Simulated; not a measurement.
# An H-terminated Ge(111) film of 14 planes: surface electronic structure, part 2 of 2

How far below the vacuum do the levels of an H-terminated Ge(111) film of 14 planes lie, and where along the normal do they sit?

DFT, PBEsol, plane-wave PAW, scalar-relativistic; PAW set soft_1.

So far: Starting point; Relaxing the atoms; Bands by layer.

## 3. Bands by layer (continued)

A(k,E), top over k along the path and E. Zero: valence-band maximum.

Values in eV⁻¹, 12 rows by 16 columns, each cell a mean:
```
0.62 0.65 0.89 1.30 1.01 1.16 1.49 1.39 0.97 0.56 0.46 0.41 0.40 0.50 0.78 0.62
0.54 0.50 0.52 0.66 1.15 0.74 0.31 0.37 0.64 0.43 0.36 0.30 0.28 0.68 0.59 0.55
0.17 0.16 0.12 0.09 0.14 0.62 0.49 0.71 0.62 0.71 0.76 0.82 0.89 0.58 0.17 0.17
0.03 0.03 0.03 0.04 0.06 0.14 0.76 0.42 0.10 0.10 0.19 0.26 0.25 0.08 0.04 0.03
0.03 0.03 0.05 0.11 0.25 0.73 1.35 1.06 0.56 0.27 0.11 0.07 0.07 0.05 0.03 0.03
0.06 0.13 0.24 0.39 0.90 1.01 0.78 0.99 0.89 0.80 0.66 0.50 0.44 0.25 0.13 0.06
0.52 0.46 0.60 0.95 0.66 0.61 0.15 0.27 0.72 0.54 0.73 0.81 0.80 0.75 0.49 0.52
0.76 0.95 0.94 0.64 0.67 0.21 0.17 0.17 0.37 0.68 0.42 0.44 0.48 0.72 0.93 0.76
1.11 0.94 0.71 0.50 0.21 0.18 0.18 0.18 0.19 0.34 0.63 0.71 0.75 0.76 0.93 1.11
0.09 0.08 0.09 0.19 0.22 0.21 0.20 0.20 0.21 0.22 0.14 0.07 0.06 0.06 0.07 0.09
0.04 0.06 0.23 0.30 0.30 0.27 0.27 0.27 0.28 0.31 0.28 0.11 0.04 0.04 0.03 0.04
0.18 0.32 0.39 0.41 0.36 0.35 0.35 0.35 0.35 0.39 0.41 0.38 0.31 0.29 0.25 0.17
```
Columns: k along the path (Å⁻¹) from 0 to 2.48; rows upwards: E (eV) from -7.58 to 3.61.

A(k,E), middle over k along the path and E. Zero: valence-band maximum.

Ten even steps from '_' (0.06 eV⁻¹) to '@' (2.89 eV⁻¹), each cell a mean:
```
----::--++@@%%******@@%%**##%%##**--::::::::::--------==::--
..........::**%%++====**####**++------............::++::....
::::::------==**@@%%++----------::::::::..______..--==::::::
++==========++++++%%++..__..--**##++======--::::==++======++
::::::....________..**++..--**++++++++==++****++++++::::::::
____________________::******==....::--==++++++**++::________
______________________--##++..__________..::::::____________
__________________..==**%%##==--..__________________________
____________..::::++**%%@@%%**++++==::..____________________
________::::..::****##@@@@@@%%**++==++++==--::::..__________
__..::::::::--****++**++--==******++++==============--::____
**++==----++##**==--**::__..====--++****++======----::==++++
++==----==**++::::**..______..==--::::==**##**++++++====++++
....::==##++::::++--..........::++::....::--++**####**--....
::==##%%++----==--..__________..::==::::::::::----++##**==::
@@%%++--::::::--..................::--::....______..::++%%@@
....________::....______________....::..________________....
__________::::..____............__....::____________________
________::::......________________....::::__________________
______::::::..........................::::::________________
____::--::::....__________________....::::--::..____________
::==--::::..............................::--++**##****++==::
```
Columns: k along the path (Å⁻¹) from 0 to 2.48; rows upwards: E (eV) from -7.58 to 3.61.

Peaks of A(k,E) at the labelled points: for each region the eleven nearest the zero at most, each over 6 % of that point's highest, and the highest may be left out; weight and spread sum the levels within three half widths or 0.3 eV, so near peaks share levels. Peaks of the spectral function, the first 40 of 82 rows:

```
point  weight on  E (eV)  A (1/eV)  weight near the peak  rms spread of levels (eV)
    K      total   -4.26     10.19                     7                      0.132
    K      total   -3.56     5.204                     2                          0
    K      total   -2.66     7.992                     6                      0.145
    K      total   -2.38     7.933                     6                      0.145
    K      total    1.72     6.639                     3                      0.019
    K      total    2.44     6.025                     3                      0.061
    K      total    3.42     5.413                     3                      0.094
    K        top   -4.16     1.928                  1.26                      0.141
    K        top   -3.56     1.557                 0.654                          0
    K        top   -2.66      0.88                 0.577                      0.145
    K        top    -2.4     0.723                 0.577                      0.145
    K        top    1.72     0.515                 0.213                       0.02
    K        top    2.44      1.06                 0.535                       0.06
    K        top    3.42     1.227                 0.717                      0.097
    K     middle   -4.28     3.882                 2.248                      0.097
    K     middle   -2.64      2.55                 2.116                      0.144
    K     middle   -2.38      3.02                 2.116                      0.144
    K     middle    1.72      2.71                 1.266                      0.019
    K     middle    2.42     0.983                  0.45                      0.064
    K     middle    3.42     1.405                 0.806                      0.096
    Γ      total   -3.12     2.379                     1                          0
    Γ      total   -1.84     3.088                     1                          0
    Γ      total    -1.2     10.12                     8                      0.196
    Γ      total   -0.76     8.931                     9                      0.258
    Γ      total   -0.52     9.068                     7                      0.216
    Γ      total    -0.2     8.315                     8                      0.272
    Γ      total   -0.02     8.289                     7                      0.231
    Γ      total    0.36     8.181                     7                      0.233
    Γ      total    0.92     5.717                     4                      0.189
    Γ      total    2.72     7.753                     6                      0.166
    Γ      total    3.02     8.827                     8                      0.262
    Γ        top    -5.4     0.452                 0.196                          0
    Γ        top   -4.32      0.38                 0.164                          0
    Γ        top   -3.12     0.389                 0.165                          0
    Γ        top   -1.86     0.495                 0.178                          0
    Γ        top      -1     1.505                   1.3                      0.205
    Γ        top   -0.76     1.746                 1.676                      0.242
    Γ        top   -0.52     1.743                 1.393                      0.209
    Γ        top   -0.24     1.242                 1.054                      0.196
    Γ        top    0.42     1.295                 0.921                       0.21
```

The DOS has structure finer than the step of the table below, so its rows give means over 1 eV, whole bins alone (the curve runs from -26.7 to 3.39 eV). Peaks (eV: height): total -24.6: 335; Ge 4p -3.5: 9.01, -2.6: 11.9, -2.3: 11.1, -2.0: 9.00; Ge 4s -10.5: 6.10, -9.8: 4.46, -7.8: 4.79, -7.4: 3.79; H 1s -6.3: 0.258, -4.2: 1.63, -3.5: 0.511, 2.5: 0.453; Ge 3d -24.6: 335.

Table of DOS by E, zero at the valence-band maximum; means over each step; values in states/eV/cell:

```csv
E (eV),total,Ge 4p,Ge 4s,H 1s,Ge 3d
-26,0,0,0,0,0
-25,103,0.130,0.0567,0.0129,103
-24,36.9,0.0481,0.0140,0.00475,36.8
-23,0,0,0,0,0
-22,0,0,0,0,0
-21,0,0,0,0,0
-20,0,0,0,0,0
-19,0,0,0,0,0
-18,0,0,0,0,0
-17,0,0,0,0,0
-16,0,0,0,0,0
-15,0,0,0,0,0
-14,0,0,0,0,0
-13,0.119,0.00614,0.111,6.7e-4,0
-12,2.41,0.394,1.96,0.0246,0.00151
-11,4.83,1.05,3.68,0.0617,0.00852
-10,5.25,1.26,3.87,0.0904,0.0133
-9,2.29,0.619,1.55,0.0990,0.00638
-8,4.03,1.49,2.41,0.0992,0.0111
-7,4.85,2.09,2.54,0.164,0.0124
-6,2.08,0.890,1.04,0.128,0.00666
-5,1.45,0.718,0.630,0.0826,0.00483
-4,7.86,6.68,0.424,0.671,0.0166
-3,9.63,8.67,0.586,0.290,0.0232
-2,8.51,8.02,0.235,0.183,0.0252
-1,4.15,3.99,0.0436,0.0707,0.0156
0,0.808,0.634,0.149,0.00526,0.00286
1,4.03,2.33,1.27,0.0546,0.00973
2,7.83,4.88,2.05,0.133,0.0167
```

Simulated valence spectra by photon energy, shown to 13 eV, since a deeper line would dwarf them at some energies; the 100 % can be that line's tail at the edge; this run's widths, added to any smearing of the DOS itself: Gaussian 0.15 eV, Lorentzian 0.05 eV plus 0.08 an eV of depth. The intensity by binding energy, zero at the valence-band maximum; values in % of the maximum within 13 eV:

```csv
binding energy (eV),21.2 eV,150 eV,1486.7 eV,8047.8 eV,9251.7 eV
-1.0,0.987,17.4,4.72,1.46,1.36
-0.5,1.37,18.4,5.37,1.80,1.68
0.0,3.99,21.4,9.92,4.38,4.04
0.5,15.4,31.7,25.5,12.7,11.6
1.0,23.4,39.5,35.9,17.6,16.0
1.5,47.2,57.3,64.9,33.8,30.9
2.0,60.4,67.5,79.1,43.6,40.1
2.5,74.6,83.0,97.8,54.2,50.1
3.0,69.7,77.9,87.0,53.8,50.4
3.5,75.3,76.8,80.4,48.2,45.0
4.0,88.4,83.6,72.0,41.7,39.1
4.5,56.7,63.5,47.3,30.3,28.8
5.0,17.2,42.5,28.0,24.6,24.1
5.5,16.6,46.7,33.4,33.6,33.3
6.0,14.7,49.7,34.7,34.9,34.6
6.5,18.7,59.2,47.1,50.5,50.2
7.0,22.9,72.5,65.2,71.7,71.2
7.5,23.1,80.6,75.8,85.2,84.7
8.0,16.2,74.2,62.0,69.4,69.1
8.5,11.8,69.7,49.3,53.0,52.7
9.0,12.0,76.0,52.9,57.3,57.1
9.5,12.0,84.1,64.5,74.2,74.0
10.0,12.0,93.8,77.1,91.3,91.3
10.5,11.0,100.0,83.5,99.9,99.9
11.0,7.37,96.3,72.1,83.6,83.5
11.5,-,92.7,60.6,67.2,67.1
12.0,-,88.1,47.2,48.3,48.2
12.5,-,85.3,35.0,30.3,30.2
```

Maxima picked by a test of local sharpness, so broad peaks and shoulders can be missing; peaks within 0.45 eV of a curve's cut are left out. Valence peaks, by row:

```
photon energy (eV)  binding energy (eV)  height (% of the maximum within 13 eV)  main shell  its share (%)
              21.2                7.281                                   23.99        H 1s          51.36
              21.2                5.531                                   16.73        H 1s          61.67
              21.2                4.181                                     100        H 1s          54.77
              21.2                3.531                                    75.5       Ge 4p          58.21
              21.2                2.631                                   75.98       Ge 4p           74.9
              21.2                1.481                                   47.39       Ge 4p          76.52
              21.2               0.7307                                   24.28       Ge 4p          76.33
               150                24.58                                   10376       Ge 3d          99.99
               150                10.53                                     100       Ge 3d          56.55
               150                7.531                                   80.65       Ge 3d          49.92
               150                4.181                                   89.17       Ge 4p          44.15
               150                3.481                                   76.92       Ge 4p           45.4
               150                2.631                                   84.68       Ge 4p          51.91
              1487                24.58                                    2063       Ge 3d          99.95
              1487                10.48                                   83.62       Ge 4s          75.44
              1487                7.531                                   75.82       Ge 4s          66.28
              1487                5.681                                   34.56       Ge 4s          53.81
              1487                3.481                                   80.57       Ge 4p          81.14
              1487                2.631                                     100       Ge 4p          84.87
              8048                24.58                                   166.6       Ge 3d           99.3
              8048                10.48                                     100       Ge 4s          94.36
              8048                7.531                                   85.41       Ge 4s          88.78
              8048                5.631                                   35.12       Ge 4s          84.37
              8048                2.681                                   56.31       Ge 4p           74.3
              8048               0.7807                                   17.81       Ge 4p          84.05
              9252                24.58                                   129.7       Ge 3d          99.11
              9252                10.48                                     100       Ge 4s          95.03
              9252                7.531                                   84.94       Ge 4s          89.93
              9252                5.631                                    34.8       Ge 4s          85.97
              9252                2.681                                   52.12       Ge 4p          72.27
              9252               0.7807                                   16.26       Ge 4p          82.97
```

From the valence-band maximum. The planar mean, electrostatic potential by z:

| z (Å) | planar mean, electrostatic potential (eV) |
| --- | --- |
| 0 | 4.23 |
| 1 | 4.23 |
| 2 | 4.23 |
| 3 | 4.23 |
| 4 | 4.23 |
| 5 | 4.23 |
| 6 | 4.11 |
| 7 | 2.11 |
| 8 | -1.90 |
| 9 | -7.96 |
| 10 | -1.53 |
| 11 | 0.180 |
| 12 | -7.29 |
| 13 | -3.46 |
| 14 | 1.78 |
| 15 | -5.37 |
| 16 | -5.24 |
| 17 | 1.87 |
| 18 | -3.60 |
| 19 | -7.16 |
| 20 | 0.335 |
| 21 | -1.61 |
| 22 | -7.90 |
| 23 | -2.05 |
| 24 | 0.777 |
| 25 | -6.80 |
| 26 | -3.94 |
| 27 | 1.90 |
| 28 | -5.05 |
| 29 | -5.72 |
| 30 | 2.00 |
| 31 | 3.62 |
| 32 | 4.20 |
| 33 | 4.23 |
| 34 | 4.23 |
| 35 | 4.23 |
| 36 | 4.23 |
| 37 | 4.23 |

Shapes are the site's partial DOS without matrix elements, which overweights lines from ligand s bands. Intensity against emission energy less the core level's binding energy, zero at the valence-band maximum; read off at these points; values in % of the unpolarised maximum:

| emission energy less the core level's binding energy (eV) | Ge K-beta valence | Ge K-beta valence, E along x | Ge K-beta valence, E along y | Ge K-beta valence, E along z | Ge L3-N1 |
| --- | --- | --- | --- | --- | --- |
| -26.0 | 0.900 | 0.907 | 0.907 | 0.887 | 0.939 |
| -25.0 | 1.11 | 1.12 | 1.12 | 1.09 | 1.26 |
| -24.0 | 1.15 | 1.16 | 1.16 | 1.13 | 1.32 |
| -23.0 | 1.07 | 1.08 | 1.08 | 1.06 | 1.22 |
| -22.0 | 1.04 | 1.05 | 1.05 | 1.03 | 1.26 |
| -21.0 | 1.09 | 1.09 | 1.09 | 1.08 | 1.42 |
| -20.0 | 1.20 | 1.20 | 1.20 | 1.19 | 1.68 |
| -19.0 | 1.36 | 1.36 | 1.36 | 1.35 | 2.05 |
| -18.0 | 1.59 | 1.59 | 1.59 | 1.57 | 2.60 |
| -17.0 | 1.91 | 1.92 | 1.92 | 1.89 | 3.44 |
| -16.0 | 2.37 | 2.39 | 2.39 | 2.33 | 4.80 |
| -15.0 | 3.07 | 3.10 | 3.10 | 3.02 | 7.28 |
| -14.0 | 4.26 | 4.31 | 4.31 | 4.15 | 12.6 |
| -13.0 | 6.43 | 6.54 | 6.54 | 6.21 | 27.1 |
| -12.0 | 10.1 | 10.4 | 10.4 | 9.69 | 58.0 |
| -11.0 | 14.7 | 15.1 | 15.1 | 13.9 | 90.7 |
| -10.0 | 18.0 | 18.4 | 18.4 | 17.0 | 96.7 |
| -9.0 | 20.5 | 20.7 | 20.7 | 19.9 | 74.8 |
| -8.0 | 25.7 | 25.5 | 25.5 | 26.2 | 76.8 |
| -7.0 | 30.3 | 29.6 | 29.6 | 31.7 | 72.4 |
| -6.0 | 33.7 | 32.7 | 32.7 | 35.9 | 46.1 |
| -5.0 | 48.0 | 46.2 | 46.2 | 51.6 | 30.5 |
| -4.0 | 76.9 | 74.8 | 74.8 | 81.1 | 23.1 |
| -3.0 | 98.0 | 97.2 | 97.2 | 99.4 | 21.0 |
| -2.7 | 99.9 | 99.5 | 99.5 | 101 | 18.8 |
| -2.6 | 100.0 | 99.6 | 99.6 | 101 | 17.9 |
| -2.0 | 93.4 | 93.5 | 93.5 | 93.2 | 12.5 |
| -1.0 | 64.3 | 65.7 | 65.7 | 61.3 | 5.87 |
| 0.0 | 33.7 | 35.3 | 35.3 | 30.5 | 3.35 |
| 1.0 | 16.9 | 17.5 | 17.5 | 15.6 | 2.26 |

Shapes are the site's partial DOS without matrix elements, which overweights lines from ligand s bands. Emission peaks, by row:

| line | energy (eV) | height (%) |
| --- | --- | --- |
| Ge K-beta valence | -2.631 | 100 |
| Ge K-beta valence, E along x | -2.631 | 99.65 |
| Ge K-beta valence, E along y | -2.631 | 99.65 |
| Ge K-beta valence, E along z | -2.681 | 100.8 |
| Ge L3-N1 | -10.38 | 100 |
| Ge L3-N1 | -7.581 | 80.28 |

Recipe: projected DOS times atomic cross section and asymmetry factor (unpolarised light, 54.7° from the beam), occupied states only, Fermi edge at 300 K, a Lorentzian width of 0.05 eV growing by 0.08 eV per eV of binding energy, and a resolution of 0.15 eV. Each atom is damped by exp[−depth/(λ cos θ)], θ = 75° from the normal, λ from the universal curve. Curves are cut 10 eV under the photon energy, above any shell that the free atom's threshold puts out of reach, or at the lower edge of the window: 11.2 eV at 21.2 eV, 26.7 eV at 150 eV, 26.7 eV at 1486.7 eV, 26.7 eV at 8047.8 eV and 26.7 eV at 9251.7 eV. Matrix elements of the solid and inelastic losses aren't modelled, nor non-dipole terms, which matter above 3 keV.

Share of each shell in the spectrum's area (%), by photon energy:

| shell | 21.2 eV | 150 eV | 1486.7 eV | 8047.8 eV | 9251.7 eV |
| --- | --- | --- | --- | --- | --- |
| H 1s | 41.4 | 0.1 | 0.0 | 0.0 | 0.0 |
| Ge 4s | 0.1 | 0.6 | 5.0 | 44.2 | 49.7 |
| Ge 4p | 58.6 | 0.5 | 4.7 | 13.7 | 13.8 |
| Ge 3d | 0.0 | 98.7 | 90.3 | 42.2 | 36.6 |

Cross sections used, in Mb an electron:

| shell | 21.2 eV | 150 eV | 1486.7 eV | 8047.8 eV | 9251.7 eV |
| --- | --- | --- | --- | --- | --- |
| H 1s | 1.9 | 0.0055 | 3.0e-6 | 9.6e-9 | 6.0e-9 |
| Ge 4s | 0.0022 | 0.028 | 7.4e-4 | 2.2e-5 | 1.6e-5 |
| Ge 4p | 0.73 | 0.012 | 3.6e-4 | 3.5e-6 | 2.3e-6 |
| Ge 3d | - | 0.63 | 0.0019 | 3.0e-6 | 1.7e-6 |

Regions along c: top from 26.9 to 34.5 Å, middle from 15.2 to 22.3 Å.

States with weight above 0.08 nearest the zero at K of the zone, within the window kept, -7.9 to 3.7 eV (levels that the program groups as degenerate share a row):

| E (eV) | weight, total | weight, top | weight, middle |
| --- | --- | --- | --- |
| -3.56 | 2.00 | 0.65 | 0.10 |
| -2.67 | 2.00 | 0.28 | 0.62 |
| -2.65 | 1.00 | 0.05 | 0.29 |
| -2.38 | 2.00 | 0.21 | 0.88 |
| -2.37 | 1.00 | 0.04 | 0.33 |
| 1.68 | 1.00 | 0.08 | 0.43 |
| 1.72 | 2.00 | 0.14 | 0.83 |
| 2.34 | 1.00 | 0.17 | 0.19 |
| 2.47 | 2.00 | 0.37 | 0.26 |
| 3.40 | 2.00 | 0.44 | 0.50 |

States with weight above 0.08 nearest the zero at Γ of the zone, within the window kept, -7.9 to 3.7 eV (levels that the program groups as degenerate share a row):

```
E (eV)  weight, total  weight, top  weight, middle
 -0.77           2.00         0.46            0.69
 -0.61           1.00         0.18            0.31
 -0.49           2.00         0.44            0.58
 -0.21           2.00         0.32            0.36
  0.00           2.00         0.12            0.97
  0.23           1.00         0.05            0.52
  0.32           1.00         0.14            0.14
  0.42           1.00         0.28            0.33
  0.50           1.00         0.09            0.26
  0.67           1.00         0.25            0.31
```

The largest force component on a free atom is 0.004 eV/Å, so the atoms are at rest for these settings too.

## 4. Results

```yaml
ionisation_potential: 4.23 eV
electron_affinity_kohn_sham: 4.01 eV
```

The valence top of an H-terminated Ge(111) film of 14 planes lies 4.23 eV below the vacuum and the lowest empty level 4.01 eV. Only the strongest levels a point were stored, too few to count surface states. At 21.2 eV the valence spectrum has its highest listed peaks within 10.8 eV at 1.5 eV (Ge 4p), 2.6 eV (Ge 4p), 3.5 eV (Ge 4p) and 4.2 eV (H 1s). At 1486.7 eV the valence spectrum has its highest listed peaks within 13 eV at 2.6 eV (Ge 4p), 3.5 eV (Ge 4p), 5.7 eV (Ge 4s), 7.5 eV (Ge 4s) and 10.5 eV (Ge 4s), and the deeper Ge 3d line at 24.6 eV is higher still (without the spin–orbit splitting that a measurement shows). The shell named is the one with most of the intensity, cross sections included, not always the one with most states there. In the main run, from 1486.7 eV towards hard X-rays the Ge 4s share grows by 45 points, as its cross section falls more slowly with photon energy than those of the shells it gains on. Semilocal functionals put filled localised shells such as Ge 3d too near the top of the filled states. The affinity uses the Kohn–Sham gap, which is too small, so the true affinity is lower and the true ionisation potential usually higher.

Measured cost of the runs behind these results (PBEsol, Ge7H, 16 atoms, k-mesh 6×6×1, cutoff 420 eV), all on 4 threads of Arm Neoverse V2, shared host:

| run | wall time |
| --- | --- |
| relaxation of atoms | 19 s |
| SCF, states at listed k-points and DOS | 42 s |

[Logs are printed without paths, hosts, clocks, repeated set-up lines and the standing remarks that a program may print on its own settings, such as how far it seeks lower states.]

[Hosts, paths, dates, database ids (printed as entryN), source tags and the programs' standing remarks are cut or masked in the printed files.]

[Maps of the electrostatic potential energy from the program leave out the sawtooth potential of an applied field or a dipole correction, so their vacuum need not be flat; work functions include it.]
